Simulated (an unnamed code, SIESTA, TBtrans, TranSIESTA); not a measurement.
# Transport through BN in line between two Sn chains (relaxed at zero bias, lead layers held), part 2 of 4

Aim: how much does the transmission of BN in line between two Sn chains (relaxed at zero bias, lead layers held) hang on the level of theory, and what does each level cost? The current runs along the third cell vector; the first and last atoms are layers of the leads.

SIESTA 5.4.2, the unnamed code, TranSIESTA 5.4.2 and TBtrans 5.4.2; PBE, numerical atomic orbitals (DZP), PseudoDojo norm-conserving files converted to PSML; other levels are named step by step (the session's first sound run).

So far, transmission at the Fermi level: step 3 (the same cell by plane waves) 1.24.

## Step 4: The electrode

This step: PBE, numerical atomic orbitals (DZP), PseudoDojo norm-conserving files converted to PSML; periodic bulk run (SIESTA 5.4.2).

System of this step: principal layer of the lead. The cell holds 3 atoms: 3 Sn. Its edges and angles: a = 9.000 Å, b = 9.000 Å, c = 8.250 Å, α = 90.0°, β = 90.0°, γ = 90.0°. Vacuum lies along a and b. The structure's axis is c.

First the electrode alone: a periodic run of one principal layer, saved for the self-energies. Its Fermi level is the reference for all that follows.

The input, ELEC.fdf:

```
SystemLabel ELEC
NumberOfAtoms 3
NumberOfSpecies 3
%block ChemicalSpeciesLabel
  1 50 Sn
  2 5 B
  3 7 N
%endblock ChemicalSpeciesLabel
LatticeConstant 1.0 Ang
%block LatticeVectors
  9.000000 0.000000 0.000000
  0.000000 9.000000 0.000000
  0.000000 0.000000 8.250000
%endblock LatticeVectors
AtomicCoordinatesFormat Ang
%block AtomicCoordinatesAndAtomicSpecies
  4.500000 4.500000 1.375000 1
  4.500000 4.500000 4.125000 1
  4.500000 4.500000 6.875000 1
%endblock AtomicCoordinatesAndAtomicSpecies
XC.Functional GGA
XC.Authors PBE
PAO.BasisSize DZP
PAO.EnergyShift 0.01 Ry
PAO.SplitNorm 0.15
Mesh.Cutoff 300 Ry
ElectronicTemperature 300 K
Spin non-polarized
MaxSCFIterations 200
SCF.MustConverge true
SCF.DM.Tolerance 0.0001
SCF.H.Tolerance 0.001 eV
SCF.Mixer.Method Pulay
SCF.Mixer.Weight 0.1
SCF.Mixer.History 10
WriteMullikenPop 1
%block kgrid.MonkhorstPack
  1 0 0 0.0
  0 1 0 0.0
  0 0 38 0.0
%endblock kgrid.MonkhorstPack
Diag.ParallelOverK true
TS.HS.Save true
TS.DE.Save true
```

The run is started by

```bash
$ OMP_NUM_THREADS=1 mpirun -n 4 siesta ELEC.fdf > dzp.lead.out
```

Log:

```text
[set-up: chosen lines alone; mixer, timer, moment and ruler lines and repeats of a warning are left out throughout]
                           *  WELCOME TO SIESTA  *
reinit: Reading from file ELEC.fdf
reinit: System Label: ELEC
Semicore shell(s) with 10 electrons included in the valence for Sn
%block PAO.Basis                 # Define Basis set
# WARNING: This information might be incomplete!
Sn                    4                    # Species label, number of l-shells
 n=5   0   2                         # n, l, Nzeta
   5.669      4.110
   1.000      1.000
 n=5   1   2                         # n, l, Nzeta
   7.445      5.490
   1.000      1.000
 n=4   2   1                         # n, l, Nzeta
   3.320
   1.000
 n=5   2   1                         # n, l, Nzeta
   7.445
   1.000
B                     2                    # Species label, number of l-shells
 n=2   0   2                         # n, l, Nzeta
   5.254      3.670
   1.000      1.000
 n=2   1   2 P   1                   # n, l, Nzeta, Polarization, NzetaPol
   6.393      4.475
   1.000      1.000
N                     2                    # Species label, number of l-shells
 n=2   0   2                         # n, l, Nzeta
   3.944      2.617
   1.000      1.000
 n=2   1   2 P   1                   # n, l, Nzeta, Polarization, NzetaPol
   4.781      3.167
   1.000      1.000
%endblock PAO.Basis
siesta: System type = chain
initatomlists: Number of atoms, orbitals, and projectors:      3    54    54
redata: Spin configuration                          = none
redata: Mesh Cutoff                                 =   300.0000 Ry
redata: Max. number of SCF Iter                     =      200
Total number of electrons:    42.000000
siesta: k-grid: Number of k-points = 20
Attempting to read DM from file... Failed...
InitMesh: MESH = 96 x 96 x 90 = 829440
InitMesh: Mesh cutoff (required, used) =   300.000   314.456 Ry
[...]
iscf     Eharris(eV)        E_KS(eV)     FreeEng(eV)     dDmax    Ef(eV) dHmax(eV)
   scf:    1    -6428.347236    -6425.369733    -6425.376214  0.934598 -3.579368  2.905500
   scf:    2    -6425.462225    -6425.416461    -6425.423177  0.012536 -3.653554  2.500256
   scf:    3    -6425.656228    -6425.556677    -6425.563325  0.078789 -4.122097  0.125808
   scf:    4    -6425.550716    -6425.553941    -6425.560860  0.009942 -4.211158  0.330492
   scf:    5    -6425.560163    -6425.557450    -6425.564275  0.013406 -4.061419  0.022212
   scf:    6    -6425.557534    -6425.557495    -6425.564283  0.001087 -4.069147  0.014015
   scf:    7    -6425.557494    -6425.557495    -6425.564286  0.000215 -4.066851  0.000928
mix: Pulay -- inversion failed, > SVD [rank/size] 4 / 6
   scf:    8    -6425.557495    -6425.557495    -6425.564286  0.000009 -4.066824  0.000536
SCF Convergence by DM+H criterion
max |DM_out - DM_in|         :     0.0000090190
max |H_out - H_in|      (eV) :     0.0005361979
SCF cycle converged after 8 iterations
[...]
siesta: E_KS(eV) =            -6425.5575
[...]
Max    0.000000    constrained
[...]
siesta: Final energy (eV):
siesta:  Band Struct. =    -845.888632
siesta:       Kinetic =    3835.813000
siesta:       Hartree =    4138.476785
siesta:         Edftu =       0.000000
siesta:       Eso     =       0.000000
siesta:    Ext. field =       0.000000
siesta:         Exch. =   -1695.555005
siesta:         Corr. =    -100.317922
siesta:     Bulk bias =       0.000000
siesta:   Exch.-corr. =   -1795.872928
siesta:  Ion-electron =  -11937.314760
siesta:       Ion-ion =    -666.659592
siesta:       Ekinion =       0.000000
siesta: D3 dispersion =       0.000000
siesta:         Total =   -6425.557495
siesta:         Fermi =      -4.066824
[...]
WARNING: BASIS_ENTHALPY and BASIS_HARRIS_ENTHALPY files are deprecated. They will be removed in future releases.
[...]
Mulliken Atomic Populations:
Atom #   charge [q] valence [e]  Species
     1    -0.000000   14.000000  Sn
     2     0.000000   14.000000  Sn
     3     0.000000   14.000000  Sn
--------------------
 Total    -0.000000
[...]
Job completed
Job completed
```

Numbers from this step:

| Quantity | Value |
| --- | --- |
| free energy | -6425.5643 eV |
| Fermi energy | -4.067 eV |
| orbitals | 54 |
| largest coupling past the next principal layer | 0 eV |

SIESTA lists orbital radii in bohr. The longest on the lead's atoms, 7.45 bohr, is 3.94 Å, so two such orbitals overlap up to 7.88 Å; the nearest atoms of layers two apart are 11.00 Å apart. The projectors of the pseudopotentials let the Hamiltonian reach a little farther than the overlap.

The open system couples each principal layer to its neighbours alone. The stored Hamiltonian has no element past the next layer.

## Step 5: Self-consistent junction, 0 V, case PBE, DZP

This step: PBE, numerical atomic orbitals (DZP), PseudoDojo norm-conserving files converted to PSML; open system by non-equilibrium Green functions (TranSIESTA 5.4.2).

System of this step: BN in line between two Sn chains as built, then relaxed. The cell holds 12 atoms: 10 Sn, 1 B and 1 N. Its edges and angles: a = 9.000 Å, b = 9.000 Å, c = 30.111 Å, α = 90.0°, β = 90.0°, γ = 90.0°. Regions: left electrode layer, 3 atoms (3 Sn); scattering region, 6 atoms (4 Sn, 1 B and 1 N); right electrode layer, 3 atoms (3 Sn). Vacuum lies along a and b. The structure's axis is c.

The scattering region is made self-consistent with the leads attached; the density comes from a contour in the complex plane, and the charge is free to flow in or out.

The input, DEV.fdf:

```
SystemLabel DEV
NumberOfAtoms 12
NumberOfSpecies 3
%block ChemicalSpeciesLabel
  1 50 Sn
  2 5 B
  3 7 N
%endblock ChemicalSpeciesLabel
LatticeConstant 1.0 Ang
%block LatticeVectors
  9.000000 0.000000 0.000000
  0.000000 9.000000 0.000000
  0.000000 0.000000 30.110600
%endblock LatticeVectors
AtomicCoordinatesFormat Ang
%block AtomicCoordinatesAndAtomicSpecies
  4.500000 4.500000 1.375000 1
  4.500000 4.500000 4.125000 1
  4.500000 4.500000 6.875000 1
  4.500000 4.500000 9.658647 1
  4.500000 4.500000 12.273321 1
  4.500000 4.500000 14.402402 2
  4.500000 4.500000 15.699085 3
  4.500000 4.500000 17.712820 1
  4.500000 4.500000 20.520233 1
  4.500000 4.500000 23.235600 1
  4.500000 4.500000 25.985600 1
  4.500000 4.500000 28.735600 1
%endblock AtomicCoordinatesAndAtomicSpecies
XC.Functional GGA
XC.Authors PBE
PAO.BasisSize DZP
PAO.EnergyShift 0.01 Ry
PAO.SplitNorm 0.15
Mesh.Cutoff 300 Ry
ElectronicTemperature 300 K
Spin non-polarized
MaxSCFIterations 200
SCF.MustConverge true
SCF.DM.Tolerance 0.002
SCF.H.Tolerance 0.03 eV
TS.SCF.DM.Tolerance 0.0001
TS.SCF.H.Tolerance 2.205e-04 Ry
SCF.Mixer.Method Pulay
SCF.Mixer.Weight 0.1
SCF.Mixer.History 10
WriteMullikenPop 1
%block kgrid.MonkhorstPack
  1 0 0 0.0
  0 1 0 0.0
  0 0 5 0.0
%endblock kgrid.MonkhorstPack
%block TS.Elecs
  Left
  Right
%endblock TS.Elecs
%block TS.Elec.Left
  HS ELEC.TSHS
  DM-init bulk
  chemical-potential Left
  semi-inf-direction -A3
  electrode-position 1
  bulk true
  Eta 0.0001 eV
  Out-of-core true
  tbt.Out-of-core false
%endblock TS.Elec.Left
%block TS.Elec.Right
  HS ELEC.TSHS
  DM-init bulk
  chemical-potential Right
  semi-inf-direction +A3
  electrode-position end -1
  bulk true
  Eta 0.0001 eV
  Out-of-core true
  tbt.Out-of-core false
%endblock TS.Elec.Right
%block TS.ChemPots
  Left
  Right
%endblock TS.ChemPots
%block TS.ChemPot.Left
  mu V/2
  contour.eq
    begin
      C-Left
      T-Left
    end
%endblock TS.ChemPot.Left
%block TS.Contour.C-Left
  part circle
  from -50.0 eV + V/2 to -10 kT + V/2
  points 25
  method g-legendre
%endblock TS.Contour.C-Left
%block TS.Contour.T-Left
  part tail
  from prev to inf
  points 10
  method g-fermi
%endblock TS.Contour.T-Left
%block TS.ChemPot.Right
  mu -V/2
  contour.eq
    begin
      C-Right
      T-Right
    end
%endblock TS.ChemPot.Right
%block TS.Contour.C-Right
  part circle
  from -50.0 eV - V/2 to -10 kT - V/2
  points 25
  method g-legendre
%endblock TS.Contour.C-Right
%block TS.Contour.T-Right
  part tail
  from prev to inf
  points 10
  method g-fermi
%endblock TS.Contour.T-Right
TS.Elecs.Neglect.Principal true
TS.Contours.Eq.Pole 2.5 eV
%block TS.Contours.nEq
  neq
%endblock TS.Contours.nEq
%block TS.Contour.nEq.neq
  part line
  from -|V|/2 - 5 kT to |V|/2 + 5 kT
  delta 0.02 eV
  method mid-rule
%endblock TS.Contour.nEq.neq
SaveElectrostaticPotential true
DM.UseSaveDM true
SolutionMethod transiesta
TS.Voltage 0 eV
TS.SCF.dQ.Converge false
TS.Contours.nEq.Eta 0.005 eV
```

The run is started by

```bash
$ OMP_NUM_THREADS=1 mpirun -n 4 siesta DEV.fdf > dzp.scf0.out
```

Log:

```text
[set-up: chosen lines alone; mixer, timer, moment and ruler lines and repeats of a warning are left out throughout]
                           *  WELCOME TO SIESTA  *
reinit: Reading from file DEV.fdf
reinit: System Label: DEV
Semicore shell(s) with 10 electrons included in the valence for Sn
# WARNING: This information might be incomplete!
siesta: System type = chain
initatomlists: Number of atoms, orbitals, and projectors:     12   206   196
redata: Spin configuration                          = none
redata: Mesh Cutoff                                 =   300.0000 Ry
redata: Max. number of SCF Iter                     =      200
Total number of electrons:   148.000000
siesta: k-grid: Number of k-points = 3
ts: Voltage                                         =    0.0000 Volts
ts: Electronic temperature                          =  300.000000 K
ts: Solution method                                 =    BTD
ts:           >> Electrodes <<
ts: >> Left
ts:   Semi-infinite direction for electrode         = negative wrt. E3
ts:   Chemical shift                                =    0.000000 eV
ts:   Electronic temperature                        =  300.000000 K
ts:   Bulk H, S in electrode region                 =    T
ts: >> Right
ts:   Semi-infinite direction for electrode         = positive wrt. E3
ts:   Chemical shift                                =    0.000000 eV
ts:   Electronic temperature                        =  300.000000 K
ts:   Bulk H, S in electrode region                 =    T
ts:            >> Residual contour <<
ts:    Number of poles                              =   16
ts:          >> Equilibrium contour <<
 Left principal cell is perfect!
 Right principal cell is perfect!
Attempting to read DM, EDM from TSDE file... Failed...
Attempting to read DM from file... Failed...
transiesta: Initialization run using siesta
InitMesh: MESH = 96 x 96 x 320 = 2949120
InitMesh: Mesh cutoff (required, used) =   300.000   312.150 Ry
[...]
iscf     Eharris(eV)        E_KS(eV)     FreeEng(eV)     dDmax    Ef(eV) dHmax(eV)
   scf:    1   -21760.818292   -21768.476106   -21768.496183  1.380748 -3.635229 20.073138
   scf:    2   -21760.334567   -21771.363140   -21771.393321  0.314297 -3.502230 15.884911
   scf:    3   -21774.577048   -21776.087566   -21776.117319  0.153205 -3.753275  8.148195
   scf:    4   -21778.592055   -21777.674454   -21777.712870  0.075064 -3.813489  2.584908
   scf:    5   -21777.900620   -21777.906229   -21777.950423  0.038210 -3.898851  2.754494
   scf:    6   -21777.886671   -21777.954713   -21778.001096  0.024751 -3.944259  2.526973
   scf:    7   -21778.175098   -21778.110843   -21778.160354  0.027330 -4.062002  0.868891
   scf:    8   -21778.140027   -21778.128725   -21778.178212  0.014530 -4.132920  0.481916
   scf:    9   -21778.140451   -21778.137324   -21778.186786  0.008242 -4.152462  0.170285
   scf:   10   -21778.140468   -21778.139269   -21778.188675  0.002307 -4.155548  0.056309
   scf:   11   -21778.139986   -21778.139700   -21778.189171  0.001889 -4.150375  0.046016
   scf:   12   -21778.139902   -21778.139913   -21778.189537  0.002361 -4.143278  0.070664
   scf:   13   -21778.139987   -21778.139997   -21778.189614  0.000702 -4.141674  0.011931
SCF Convergence by DM+H criterion
max |DM_out - DM_in|         :     0.0007023107
max |H_out - H_in|      (eV) :     0.0119310678
SCF cycle converged after 13 iterations
[...]
*  WELCOME TO TRANSIESTA  *
[...]
transiesta: Initializing bulk DM in electrodes.
[...]
transiesta: Charge distribution, target =    148.00000
Total charge                  [Q]  :    147.96052
Device                        [D]  :     62.99766
Left                          [E1] :    40.95418
Left                 / device [C1] :     0.96340
Right                         [E2] :    40.95418
Right                / device [C2] :     1.04528
Other                         [O]  :      1.04582
Excess charge                [dQ]  : -3.94781E-02
ts-q:         D        E1        C1        E2        C2         dQ
ts-q:    62.934    40.954     0.971    40.954     1.094 -0.471E-01
[...]
iscf     Eharris(eV)        E_KS(eV)     FreeEng(eV)     dDmax    Ef(eV) dHmax(eV)
ts-scf:    1   -25802.340259   -25801.935500   -25801.935500  0.053337 -4.141674  0.909246
ts-q:    63.103    40.954     1.048    40.954     1.033  0.139E+00
ts-scf:    2   -25803.553360   -25802.905206   -25802.905206  0.096109 -4.141674  1.597551
ts-q:    63.001    40.954     1.010    40.954     1.053  0.180E-01
ts-scf:    3   -25801.512246   -25802.262272   -25802.262272  0.052192 -4.141674  0.159080
ts-q:    62.975    40.954     1.012    40.954     1.048 -0.107E-01
ts-scf:    4   -25801.960177   -25802.113097   -25802.113097  0.006857 -4.141674  0.162475
ts-q:    63.000    40.954     1.012    40.954     1.051  0.170E-01
ts-scf:    5   -25802.415845   -25802.264975   -25802.264975  0.003762 -4.141674  0.147688
ts-q:    62.993    40.954     1.013    40.954     1.047  0.688E-02
ts-scf:    6   -25802.140710   -25802.203167   -25802.203167  0.006578 -4.141674  0.062784
ts-q:    62.993    40.954     1.013    40.954     1.046  0.578E-02
ts-scf:    7   -25802.202188   -25802.202720   -25802.202720  0.003831 -4.141674  0.037758
ts-q:    62.994    40.954     1.012    40.954     1.043  0.295E-02
ts-scf:    8   -25802.141765   -25802.172329   -25802.172329  0.005529 -4.141674  0.015096
ts-q:    62.994    40.954     1.012    40.954     1.044  0.380E-02
ts-scf:    9   -25802.185257   -25802.178778   -25802.178778  0.000832 -4.141674  0.005764
ts-q:    62.991    40.954     1.012    40.954     1.044  0.115E-02
ts-scf:   10   -25802.146110   -25802.162515   -25802.162515  0.001153 -4.141674  0.015374
ts-q:    63.007    40.954     1.015    40.954     1.046  0.211E-01
ts-scf:   11   -25802.424448   -25802.293513   -25802.293513  0.004162 -4.141674  0.101162
ts-q:    62.993    40.954     1.012    40.954     1.044  0.388E-02
ts-scf:   12   -25802.065800   -25802.180208   -25802.180208  0.003521 -4.141674  0.000462
ts-q:    62.993    40.954     1.012    40.954     1.044  0.381E-02
ts-scf:   13   -25802.179433   -25802.179822   -25802.179822  0.000016 -4.141674  0.000486
SCF Convergence by DM+H criterion
max |DM_out - DM_in|         :     0.0000158888
max |H_out - H_in|      (eV) :     0.0004856583
     Q(TS) - Q(dev)          :     0.0038058556
SCF cycle converged after 13 iterations
[...]
siesta: E_KS(eV) =           -21778.4927
[...]
Max    0.526566    constrained
[...]
Max    0.142890    constrained
[...]
transiesta: Charge distribution, target =    148.00000
Total charge                  [Q]  :    148.00381
Device                        [D]  :     62.99324
Left                          [E1] :    40.95418
Left                 / device [C1] :     1.01207
Right                         [E2] :    40.95418
Right                / device [C2] :     1.04431
Other                         [O]  :      1.04582
Excess charge                [dQ]  :  3.80586E-03
[...]
siesta: Final energy (eV):
siesta:  Band Struct. =   -2927.512912
siesta:       Kinetic =   13026.830000
siesta:       Hartree =   14299.746437
siesta:         Edftu =       0.000000
siesta:       Eso     =       0.000000
siesta:    Ext. field =       0.000000
siesta:         Exch. =   -5756.586734
siesta:         Corr. =    -343.313570
siesta:     Bulk bias =       0.000000
siesta:   Exch.-corr. =   -6099.900304
siesta:  Ion-electron =  -41021.652879
siesta:       Ion-ion =   -1983.516002
siesta:       Ekinion =       0.000000
siesta: D3 dispersion =       0.000000
siesta:         Total =  -21778.492749
ts:         E-dN  =       0.000000
ts:     Band Stru =   -1240.200729
ts:       Kinetic =    5359.464376
ts:      Ion-elec =  -37377.974329
ts:         Total =  -25802.179822
siesta:         Fermi =      -4.141674
siesta: Atomic forces (eV/Ang):
siesta:      1    0.000000   -0.000000    0.018754
siesta:      2   -0.000000    0.000000    0.094512
siesta:      3   -0.000000   -0.000000   -0.526566
siesta:      4   -0.000000    0.000000    0.142890
siesta:      5    0.000000    0.000000   -0.011021
siesta:      6   -0.000000    0.000000    0.039802
siesta:      7    0.000000   -0.000000   -0.046285
siesta:      8    0.000000   -0.000000   -0.059552
siesta:      9    0.000000    0.000000    0.050071
siesta:     10    0.000000   -0.000000    0.187713
siesta:     11    0.000000    0.000000    0.083202
siesta:     12    0.000000   -0.000000    0.020871
siesta: ----------------------------------------
siesta:    Tot    0.000000    0.000000   -0.005609
[...]
WARNING: BASIS_ENTHALPY and BASIS_HARRIS_ENTHALPY files are deprecated. They will be removed in future releases.
[...]
Mulliken Atomic Populations:
Atom #   charge [q] valence [e]  Species
     1    -0.000000   14.000000  Sn
     2    -0.000841   14.000841  Sn
     3     0.017712   13.982288  Sn
     4    -0.029909   14.029909  Sn
     5     0.124817   13.875183  Sn
     6    -0.457929    3.457929  B
     7     0.087299    4.912701  N
     8     0.356217   13.643783  Sn
     9    -0.101925   14.101925  Sn
    10    -0.000268   14.000268  Sn
    11     0.001019   13.998981  Sn
    12     0.000000   14.000000  Sn
--------------------
 Total    -0.003806
[...]
dhscf: Vacuum level (max, mean) =    0.093319    0.006905 eV
[...]
Job completed
Job completed
```

Numbers from this step:

```
orbitals                         : 206
excess charge of the open region : 0.00381 e
```

The open region is not held to a fixed charge; it ends 0.0038 electron over neutrality, which is small.

(Part 2 of 4 ends here.)

[Logs are printed without paths, hosts, clocks, repeated set-up lines and the standing remarks that a program may print on its own settings, such as how far it seeks lower states.]

[Hosts, paths, dates, database ids (printed as entryN), source tags and the programs' standing remarks are cut or masked in the printed files.]

[The hand estimate by Mott's formula is printed only where it lies within 25 % of the full integral.]
